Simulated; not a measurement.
# Calculated records

```yaml
crystal:
  lattice:
    - [-2.093, 2.093, 5.3765]
    - [2.093, -2.093, 5.3765]
    - [2.093, 2.093, -5.3765]
  atoms:
    - { symbol: Bi, position: [0.0, 0.0, 0.0] }
    - { symbol: As, position: [0.639, 0.639, 0.0] }
    - { symbol: As, position: [0.361, 0.361, 0.0] }
    - { symbol: Ti, position: [0.25, 0.75, 0.5] }
    - { symbol: Ti, position: [0.75, 0.25, 0.5] }
kpoints:
  mp_grid: { grid: [9, 9, 9] }
scf:
  occupations: { method: fermi_dirac, width: 0.05 }
hamiltonian:
  xc: pbesol
  pseudopotentials: { kind: paw, paw: { folder: soft_1 }, xc_functional: pbe }
relax:
  f_tol: 0.015
  max_steps: 70
  cell: {}
output:
  forces: true
  stress: true
# title: A hypothetical structure for Ti2BiAs2
# method: DFT, PBEsol, plane-wave PAW, files of the set soft_1, scalar-relativistic, no spin, cell and ions relaxed at zero pressure; PAW set soft_1
# program: unnamed code
# settings: cutoff 420 eV, 9×9×9 k-mesh, Fermi-Dirac occupations, smearing width 0.05 eV, PAW set soft 1
# cost: 1 run, 27 s in all on 4 threads of AMD EPYC 9R14 (Zen 4), shared host (the runs of this entry)
# notes: Spin-orbit coupling is left out, which can matter for elements this heavy. The runs have no spin, and magnetism wasn’t tested.
# space group, relaxed: I4/mmm
# conventional cell: a = 4.697, b = 4.697, c = 8.877 Å; α = 90.0°, β = 90.0°, γ = 90.0°
# volume per atom: 19.58 Å³ (guess 18.84)
```

[Logs are printed without paths, hosts, clocks, repeated set-up lines and the standing remarks that a program may print on its own settings, such as how far it seeks lower states.]

[Hosts, paths, dates, database ids (printed as entryN), source tags and the programs' standing remarks are cut or masked in the printed files.]
